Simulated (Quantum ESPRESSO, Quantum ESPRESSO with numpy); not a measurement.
**Band extrema and thermoelectric coefficients of CaO**

Wanted: the gap, valleys, effective masses and constant-relaxation-time transport of CaO.

Main program and level: Quantum ESPRESSO 7.5; DFT PBEsol, scalar-relativistic, plane waves, GBRV ultrasoft pseudopotentials.

This is a report of a sequence of runs, with most program output left out.

### 1. Set-up

Symmetry: Fm-3m, No. 225, cubic system. Conventional cell: a = 4.811 Å, b = 4.811 Å, c = 4.811 Å, α = 90.00°, β = 90.00°, γ = 90.00°. Ca has 6 O at 2.41 Å nearest. O has 6 Ca at 2.41 Å nearest. Farther neighbours and most contacts between anions are not listed.

### 2. A first look on a coarse mesh

A cheap first run: it tells metal from semiconductor and sets the mesh and the occupations of what follows.

probe.in

```
&CONTROL
  calculation = 'scf'
  prefix      = 'x'
  outdir      = './tmp'
  pseudo_dir  = './pseudo'
  tprnfor     = .true.
  tstress     = .true.
  verbosity   = 'high'
/
&SYSTEM
  ibrav       = 0
  nat         = 2
  ntyp        = 2
  ecutwfc     = 45.0
  ecutrho     = 270.0
  occupations = 'smearing'
  smearing    = 'gaussian'
  degauss     = 0.01
/
&ELECTRONS
  conv_thr         = 1.0d-07
  mixing_beta      = 0.7
  electron_maxstep = 100
/
ATOMIC_SPECIES
 Ca     40.0780  Ca.upf
 O      15.9990  O.upf
CELL_PARAMETERS angstrom
     0.000000000    2.405500000    2.405500000
     2.405500000    0.000000000    2.405500000
     2.405500000    2.405500000    0.000000000
ATOMIC_POSITIONS crystal
 Ca     0.000000000   0.000000000   0.000000000
 O      0.500000000   0.500000000   0.500000000
K_POINTS automatic
 6 6 6 0 0 0
```

Started as:

```bash
$ OMP_NUM_THREADS=1 mpirun -n 4 pw.x -nk 4 -in probe.in > probe.out
```

Wall time 1.8 s (4 MPI ranks of Arm Neoverse V2, shared host); peak memory 0.08 GiB.

A gap read on the k-mesh alone can miss the band edges.

Numbers from this step:

```yaml
free_energy: -1460.8826 eV
energy_per_atom: -730.4413 eV
volume_per_atom: 13.92 Å³
pressure: -2.941 GPa
gap_on_the_ground_state_mesh: 3.563 eV
```

The cell starts stretched (-2.9 GPa), and the mesh shows a gap of 3.56 eV.

### 3. Relaxation

Band edges move by tens of meV for each per cent of volume, so cell and ions are relaxed before anything is read from the bands.

relax.in

```
&CONTROL
  calculation   = 'vc-relax'
  prefix        = 'x'
  outdir        = './tmp'
  pseudo_dir    = './pseudo'
  tprnfor       = .true.
  tstress       = .true.
  forc_conv_thr = 2.0d-05
  etot_conv_thr = 1.0d-07
  nstep         = 40
/
&SYSTEM
  ibrav       = 0
  nat         = 2
  ntyp        = 2
  ecutwfc     = 45.0
  ecutrho     = 270.0
  occupations = 'fixed'
  nbnd        = 10
/
&ELECTRONS
  conv_thr         = 1.0d-11
  mixing_beta      = 0.7
  electron_maxstep = 100
/
&IONS
/
&CELL
  press_conv_thr = 0.1
/
ATOMIC_SPECIES
 Ca     40.0780  Ca.upf
 O      15.9990  O.upf
CELL_PARAMETERS angstrom
     0.000000000    2.405500000    2.405500000
     2.405500000    0.000000000    2.405500000
     2.405500000    2.405500000    0.000000000
ATOMIC_POSITIONS crystal
 Ca     0.000000000   0.000000000   0.000000000
 O      0.500000000   0.500000000   0.500000000
K_POINTS automatic
 8 8 8 0 0 0
```

Started as:

```bash
$ OMP_NUM_THREADS=1 mpirun -n 4 pw.x -nk 4 -in relax.in > relax.out
```

Run time: 11 s. Hardware: 4 MPI ranks; peak memory 0.08 GiB; 42 s of CPU time.

The steps of the relaxation:

```tsv
step	energy less that of the first step (eV)	largest force (eV/Å)	volume (Å³)
1	0.0000	0.0000	27.84
2	-0.0057	0.0000	27.42
3	-0.0071	0.0000	27.07
4	-0.0071	0.0000	27.09
5	-0.0071	0.0000	27.09
6	-0.0067	0.0000	27.09
```

```tsv
conventional cell, symmetrised	before	after	change
a (Å)	4.811	4.767	-0.9 %
b (Å)	4.811	4.767	-0.9 %
c (Å)	4.811	4.767	-0.9 %
volume (Å³/atom)	13.92	13.54	-2.7 %
```

Final coordinates:

```
CELL_PARAMETERS angstrom
0.00000 2.38364 2.38364
2.38364 0.00000 2.38364
2.38364 2.38364 0.00000
ATOMIC_POSITIONS crystal
Ca 0.00000 0.00000 0.00000
O 0.50000 0.50000 0.50000
```

This step gave:

```yaml
free_energy: -1460.8894 eV
energy_per_atom: -730.4447 eV
volume_per_atom: 13.54 Å³
pressure: 0.02 GPa
gap_on_the_ground_state_mesh: 3.55 eV
```

The cell shrank by 2.7 % in volume.

### 4. Ground state

The self-consistent density of the unstrained cell, on which its band runs build.

scf.in

```
&CONTROL
  calculation = 'scf'
  prefix      = 'x'
  outdir      = './tmp'
  pseudo_dir  = './pseudo'
  tprnfor     = .true.
  tstress     = .true.
/
&SYSTEM
  ibrav       = 0
  nat         = 2
  ntyp        = 2
  ecutwfc     = 45.0
  ecutrho     = 270.0
  occupations = 'fixed'
  nbnd        = 10
/
&ELECTRONS
  conv_thr         = 1.0d-12
  mixing_beta      = 0.7
  electron_maxstep = 100
/
ATOMIC_SPECIES
 Ca     40.0780  Ca.upf
 O      15.9990  O.upf
CELL_PARAMETERS angstrom
     0.000000000    2.383642277    2.383642277
     2.383642277    0.000000000    2.383642277
     2.383642277    2.383642277    0.000000000
ATOMIC_POSITIONS crystal
 Ca     0.000000000   0.000000000   0.000000000
 O      0.500000000   0.500000000   0.500000000
K_POINTS automatic
 8 8 8 0 0 0
```

Started as:

```bash
$ OMP_NUM_THREADS=1 mpirun -n 4 pw.x -nk 4 -in scf.in > scf.out
```

Wall time 3.1 s (4 MPI ranks); peak memory 0.08 GiB.

At this level the gap is 3.55 eV on the k-mesh of the self-consistent run, which can miss the band edges.

### 5. Band mesh and path

Transport needs the bands over the whole zone. They are solved at fixed density on 18×18×18 points, with empty bands.

nscf.in

```
&CONTROL
  verbosity = 'high'
  calculation = 'nscf'
  prefix      = 'x'
  outdir      = './tmp'
  pseudo_dir  = './pseudo'
/
&SYSTEM
  nbnd = 16
  ibrav       = 0
  nat         = 2
  ntyp        = 2
  ecutwfc     = 45.0
  ecutrho     = 270.0
  occupations = 'fixed'
/
&ELECTRONS
  diago_full_acc = .true.
  diago_thr_init = 1.0d-9
  conv_thr         = 1.0d-12
  mixing_beta      = 0.7
  electron_maxstep = 100
/
ATOMIC_SPECIES
 Ca     40.0780  Ca.upf
 O      15.9990  O.upf
CELL_PARAMETERS angstrom
     0.000000000    2.383642277    2.383642277
     2.383642277    0.000000000    2.383642277
     2.383642277    2.383642277    0.000000000
ATOMIC_POSITIONS crystal
 Ca     0.000000000   0.000000000   0.000000000
 O      0.500000000   0.500000000   0.500000000
K_POINTS automatic
 18 18 18 0 0 0
```

Started as:

```bash
$ OMP_NUM_THREADS=1 mpirun -n 4 pw.x -nk 4 -in nscf.in > nscf.out
```

It took 5.3 s on 4 MPI ranks; peak memory 0.09 GiB; 21 s of CPU time.

Numbers from this step:

```
gap on the band mesh : 3.55 eV
```

### 6. Bands along a path

The levels are followed along a path through the zone.

A path through the symmetry points, for the eye.

bands.in, as its differences from nscf.in of step 5:

```diff
@@ -2,3 +2,3 @@
   verbosity = 'high'
-  calculation = 'nscf'
+  calculation = 'bands'
   prefix      = 'x'
@@ -33,3 +33,12 @@
  O      0.500000000   0.500000000   0.500000000
-K_POINTS automatic
- 18 18 18 0 0 0
+K_POINTS crystal
+ 50
+   0.000000000  0.000000000  0.000000000 1
+   0.062500000  0.000000000  0.062500000 1
+   0.125000000  0.000000000  0.125000000 1
+   0.187500000  0.000000000  0.187500000 1
+   0.250000000  0.000000000  0.250000000 1
+   0.312500000  0.000000000  0.312500000 1
+   0.375000000  0.000000000  0.375000000 1
+   0.437500000  0.000000000  0.437500000 1
+      [... 42 more points cut here ...]
```

Started as:

```bash
$ OMP_NUM_THREADS=1 mpirun -n 4 pw.x -nk 4 -in bands.in > bands.out
```

The job ended after 2 s (4 MPI ranks; peak memory 0.09 GiB).

The electronic bands at the labelled points (eV, zero at the Fermi or highest occupied level of the dense run; v1 is the highest filled band, c1 the lowest empty one):

```tsv
point	v3	v2	v1	c1	c2	c3	c4
Γ	0.00	0.00	0.00	4.80	6.27	6.27	6.27
halfway	-1.74	-0.30	-0.30	4.66	6.72	8.21	8.21
X	-1.31	-0.37	-0.37	3.55	8.25	9.08	9.77
halfway	-1.29	-0.71	-0.51	4.01	8.45	9.11	9.35
U	-1.38	-1.22	-0.81	5.12	8.11	8.78	9.25
jump to K	-1.38	-1.22	-0.81	5.12	8.11	8.78	9.25
halfway	-1.88	-0.98	-0.57	6.13	7.14	7.30	8.19
Γ	0.00	0.00	0.00	4.80	6.27	6.27	6.27
halfway	-1.59	-0.69	-0.69	6.28	6.97	7.28	7.28
L	-2.74	-1.26	-1.26	7.15	8.52	8.52	8.53
halfway	-2.12	-1.16	-1.10	6.82	6.88	8.94	9.15
W	-1.34	-1.07	-1.07	6.35	6.35	8.60	9.78
halfway	-1.27	-0.88	-0.67	4.42	8.44	8.48	9.63
X	-1.31	-0.37	-0.37	3.55	8.25	9.08	9.77
```

The path shows an indirect gap of 3.55 eV (valence top at Γ, conduction bottom at X). The least direct gap is 3.92 eV.

### 7. Effective masses

The curvature is taken from levels at small steps around each extremum, in 13 directions and at two step lengths.

bands.in: that of step 6 with these lines changed.

```diff
@@ -34,11 +34,11 @@
 K_POINTS crystal
- 50
-   0.000000000  0.000000000  0.000000000 1
-   0.062500000  0.000000000  0.062500000 1
-   0.125000000  0.000000000  0.125000000 1
-   0.187500000  0.000000000  0.187500000 1
-   0.250000000  0.000000000  0.250000000 1
-   0.312500000  0.000000000  0.312500000 1
-   0.375000000  0.000000000  0.375000000 1
-   0.437500000  0.000000000  0.437500000 1
-      [... 42 more points cut here ...]
+ 159
+   0.000000000 -0.500000000 -0.500000000 1
+   0.000000000 -0.484825262 -0.484825262 1
+   0.015174738 -0.500000000 -0.484825262 1
+   0.015174738 -0.484825262 -0.500000000 1
+   0.010730160 -0.489269840 -0.478539680 1
+  -0.010730160 -0.489269840 -0.500000000 1
+   0.010730160 -0.478539680 -0.489269840 1
+  -0.010730160 -0.500000000 -0.489269840 1
+      [... 151 more points cut here ...]
```

Wall time 4.8 s (4 MPI ranks); peak memory 0.09 GiB; 19 s of CPU time.

This step gave:

- gap: 3.55 eV
- least direct gap at the extrema: 3.922 eV

Principal masses from central differences at 0.008 and 0.03 1/Å; none where several bands meet, where no mass tensor could be fitted or where the gap at the point is too small for a parabola; 0.04 and 0.08 1/Å away from Γ, extrapolated to zero step, since the plane-wave count jumps with k. Band extrema:

```tsv
band	point	k1	k2	k3	valleys in the zone	degeneracy	E - E_VBM (eV)	direct gap there (eV)	m1 (m_e)	m2 (m_e)	m3 (m_e)	DOS mass of one valley (m_e)	conductivity mass (m_e)	non-parabolicity (1/eV)
conduction	X	0	-0.5	-0.5	3	1	3.55	3.922	0.42	0.42	1.39	0.625	0.547	-
valence	Γ	0	0	0	1	3	0	4.797	-	-	-	-	-	-
valence	X	0	-0.5	-0.5	3	2	-0.3722	3.922	-	-	-	-	-	-
```

Cartesian directions of the cell. Directional masses, by row:

```tsv
band	point	branch from the edge	offset from the edge (eV)	m along 100 (m_e)	m along 010 (m_e)	m along 001 (m_e)	m along 110 (m_e)	m along 101 (m_e)	m along 011 (m_e)	m along 111 (m_e)
conduction	X	1	0	1.39	0.42	0.42	0.645	0.645	0.42	0.547
valence	Γ	1	0	2.78	2.78	2.78	2.78	2.78	2.78	1.28
valence	Γ	2	0	2.78	2.78	2.78	1.01	1.01	1.01	1.28
valence	Γ	3	0	0.339	0.339	0.339	0.432	0.432	0.432	0.475
valence	X	1	0	-	1.05	1.05	2.08	2.08	1.43	2.12
valence	X	2	0	-	0.628	0.628	1.24	1.24	0.544	0.811
```

Band alignment, in eV, zero at the valence-band maximum:

```tsv
	energy (eV)
conduction X	3.55
valence Γ	0.00
valence Γ	0.00
valence Γ	0.00
valence X	-0.37
valence X	-0.37
```

The refined gap is 3.550 eV, within a few meV of the value on the ground-state mesh. The valence top is threefold here, which spin–orbit coupling would split.

### 8. Boltzmann transport at constant relaxation time

Boltzmann transport with one relaxation time: doping only moves the chemical potential, and τ drops out of the Seebeck and Hall coefficients.

This step: DFT PBEsol, scalar-relativistic, plane waves, GBRV ultrasoft pseudopotentials (Quantum ESPRESSO with numpy post-processing).

This step gave:

```yaml
hole_density_of_states_mass_at_300_k: 3.11 m_e, all valleys
electron_density_of_states_mass_at_300_k: 1.33 m_e, all valleys; rough where light
gap_used: 3.55 eV
```

Rigid bands, constant relaxation time; rows that the mesh does not resolve are left out; x, y and z agree. Transport, by row, the first 40 of 48 rows:

```tsv
T (K)	doping (cm^-3, + holes)	mu - E_VBM (eV)	S x (uV/K)	sigma/tau x (1/(Ω m s))	kappa_e/tau x (W/(m K s))	S² sigma/tau x (W/(m K² s))	R_H, B along z (cm³/C)	Lorenz number (1e-8 V²/K²)	conductivity mass (m_e)	minority/majority carriers	mean S with tau ~ 1/DOS (uV/K)
300	-1.00e21	3.819	-39.7	4.75e19	3.39e14	7.49e10	-0.0057	2.38	0.593	9.50e-66	-25
300	-3.00e20	3.669	-82.7	1.50e19	9.90e13	1.02e11	-0.019	2.21	0.565	1.10e-62	-55.7
300	-1.00e20	3.598	-148	5.08e18	3.07e13	1.11e11	-0.0567	2.01	0.555	4.90e-61	-112.4
300	-3.00e19	3.551	-239.5	1.53e18	8.69e12	8.78e10	-0.189	1.89	0.552	1.00e-59	-198.4
300	-1.00e19	3.518	-330.5	5.10e17	2.83e12	5.57e10	-0.568	1.85	0.552	1.10e-58	-287.4
300	-3.00e18	3.485	-433	1.53e17	8.43e11	2.87e10	-1.89	1.84	0.552	1.30e-57	-389
300	-1.00e18	3.456	-527.3	5.10e16	2.80e11	1.42e10	-5.68	1.83	0.552	1.20e-56	-483.1
300	-1.00e17	3.396	-725.5	5.10e15	2.80e10	2.69e9	-56.8	1.83	0.552	1.20e-54	-681.2
300	1.00e17	0.1868	851.4	2.06e15	1.18e10	1.49e9	65.2	1.91	1.37	1.20e-54	791.6
300	1.00e18	0.1273	653	2.06e16	1.18e11	8.77e9	6.52	1.91	1.37	1.20e-56	593.3
300	3.00e18	0.0987	558.5	6.17e16	3.53e11	1.92e10	2.17	1.91	1.37	1.30e-57	498.9
300	1.00e19	0.0672	455.2	2.06e17	1.18e12	4.26e10	0.65	1.91	1.37	1.20e-58	396.2
300	3.00e19	0.0377	361.8	6.16e17	3.53e12	8.07e10	0.216	1.91	1.37	1.30e-59	304.4
300	1.00e20	0.0026	262.2	2.05e18	1.18e13	1.41e11	0.0638	1.93	1.38	9.80e-61	209.5
300	3.00e20	-0.0364	177.2	6.12e18	3.63e13	1.92e11	0.0206	1.98	1.38	7.20e-62	133.1
300	1.00e21	-0.1011	98.5	2.00e19	1.29e14	1.94e11	0.00587	2.15	1.41	1.80e-63	63.4
600	-1.00e21	3.812	-77.2	4.73e19	6.36e14	2.82e11	-0.0057	2.24	0.595	4.30e-33	-50.6
600	-3.00e20	3.651	-145.2	1.47e19	1.80e14	3.10e11	-0.019	2.03	0.574	3.20e-31	-107.4
600	-1.00e20	3.563	-226.7	4.98e18	5.72e13	2.56e11	-0.0569	1.92	0.566	5.30e-30	-183.7
600	-3.00e19	3.489	-325.4	1.50e18	1.68e13	1.59e11	-0.189	1.86	0.564	7.30e-29	-280.1
600	-1.00e19	3.429	-418.7	5.01e17	5.55e12	8.78e10	-0.568	1.85	0.563	7.10e-28	-372.6
600	-3.00e18	3.365	-521.9	1.50e17	1.66e12	4.09e10	-1.89	1.84	0.563	8.00e-27	-475.6
600	-1.00e18	3.308	-616.4	5.01e16	5.53e11	1.90e10	-5.68	1.84	0.563	7.30e-26	-570
600	-1.00e17	3.189	-814.8	5.01e15	5.53e10	3.33e9	-56.8	1.84	0.563	7.30e-24	-768.4
600	1.00e17	0.4342	948.5	1.96e15	2.31e10	1.77e9	60.9	1.96	1.43	7.30e-24	887
600	1.00e18	0.3151	750.1	1.96e16	2.31e11	1.10e10	6.09	1.96	1.43	7.30e-26	688.6
600	3.00e18	0.2583	655.4	5.89e16	6.94e11	2.53e10	2.03	1.96	1.43	8.10e-27	594
600	1.00e19	0.1958	551.8	1.96e17	2.31e12	5.98e10	0.609	1.96	1.44	7.20e-28	490.5
600	3.00e19	0.1383	457.6	5.89e17	6.95e12	1.23e11	0.203	1.97	1.44	7.90e-29	396.4
600	1.00e20	0.0735	355.2	1.96e18	2.33e13	2.47e11	0.0606	1.98	1.44	6.80e-30	294.8
600	3.00e20	0.0097	264.5	5.83e18	7.07e13	4.08e11	0.02	2.02	1.45	6.60e-31	205.4
600	1.00e21	-0.0754	173.5	1.90e19	2.44e14	5.71e11	0.00591	2.15	1.49	3.80e-32	115.7
900	-1.00e21	3.798	-109.7	4.70e19	8.96e14	5.65e11	-0.0057	2.12	0.6	5.00e-22	-75.7
900	-3.00e20	3.621	-190.3	1.45e19	2.56e14	5.25e11	-0.019	1.96	0.583	1.60e-20	-147.7
900	-1.00e20	3.51	-277.1	4.88e18	8.30e13	3.75e11	-0.0569	1.89	0.577	2.00e-19	-231.1
900	-3.00e19	3.407	-378	1.47e18	2.46e13	2.10e11	-0.19	1.86	0.575	2.60e-18	-330.6
900	-1.00e19	3.319	-471.9	4.91e17	8.17e12	1.09e11	-0.569	1.85	0.574	2.40e-17	-424.1
900	-3.00e18	3.224	-575.3	1.47e17	2.45e12	4.88e10	-1.9	1.85	0.574	2.70e-16	-527.4
900	-1.00e18	3.139	-669.9	4.91e16	8.16e11	2.20e10	-5.69	1.85	0.574	2.40e-15	-621.9
900	-1.00e17	2.96	-868.3	4.91e15	8.16e10	3.70e9	-56.9	1.85	0.574	2.40e-13	-820.3
```

Mean of the diagonal. Table of Seebeck coefficient by p-type doping:

```tsv
p-type doping (cm^-3)	300 K (μV/K)	600 K (μV/K)	900 K (μV/K)
1.0e17	851	948	1016
1.0e18	653	750	817
3.0e18	558	655	722
1.0e19	455	552	619
3.0e19	362	458	524
1.0e20	262	355	422
3.0e20	177	264	330
1.0e21	98.5	174	235
```

The density of states has structure finer than the step of the table below, so its rows give means over 0.2 eV, whole bins alone (the curve runs from -1.5 to 5.02 eV). Peaks (eV: height): -1.14: 9.42.

The density of states by energy, zero at the valence-band maximum; means over each step:

```tsv
energy (eV)	density of states (states/eV/cell)
-1.4	1.28
-1.2	5.62
-1.0	5.70
-0.8	3.68
-0.6	2.92
-0.4	2.07
-0.2	0.665
0.0	0.122
0.2	0
0.4	0
0.6	0
0.8	0
1.0	0
1.2	0
1.4	0
1.6	0
1.8	0
2.0	0
2.2	0
2.4	0
2.6	0
2.8	0
3.0	0
3.2	0
3.4	0
3.6	0.0535
3.8	0.148
4.0	0.209
4.2	0.265
4.4	0.322
4.6	0.376
4.8	0.439
```

Settings: bands on 18×18×18 points, 1247 star functions (5 a point), sums on 108×108×108; no shift of the gap.

The thermal density-of-states mass of electrons, 1.3 mₑ, agrees with 1.3 mₑ from the curvature and the valley count.

### 9. Outcome

```yaml
gap: 3.550 eV, indirect
valence_band_maximum: Γ
conduction_band_minimum: X
electron_masses_m: 0.42, 0.42, 1.39
electron_valleys: 3
hole_masses_along_100_from_the_top_branch_down_m: 2.78, 2.78, 0.339
hole_masses_along_111_from_the_top_branch_down_m: 1.28, 1.28, 0.475
seebeck_coefficient_at_300_k_n_type_1e19_cm_minus3_x_y_z: -330, -330, -330 µV/K
seebeck_coefficient_at_300_k_p_type_1e19_cm_minus3_x_y_z: 455, 455, 455 µV/K
```

What this shows: CaO has an indirect gap of 3.55 eV at this level, from Γ to X, with conductivity masses of 0.55 mₑ (from the curvature) for electrons and 1.4 mₑ (thermal average) for holes. The conduction valley is strongly anisotropic: its heaviest mass is 3.3 times its lightest. The valence top is 3-fold degenerate, so holes have several branches whose masses depend on direction. At 1e20 cm⁻³ and 300 K the power factor over τ is larger for holes, by a factor of 1.3; equal relaxation times are assumed, which favours heavy bands. Between 1e17 and 1e18 cm⁻³ the Seebeck coefficient of holes falls by 198 µV/K, the (k/e) ln 10 = 198 µV/K a decade of a non-degenerate gas. Semilocal functionals usually give gaps that are too small, and light masses that are too light along with them. Without spin–orbit coupling the valence top is threefold; the coupling would split off one band and change the heavy-hole masses.

[Launcher and loader lines and one remark on files are left out of these logs.]

[Logs are printed without paths, hosts, clocks, repeated set-up lines and the standing remarks that a program may print on its own settings, such as how far it seeks lower states.]

[Hosts, paths, dates, database ids (printed as entryN), source tags and the programs' standing remarks are cut or masked in the printed files.]
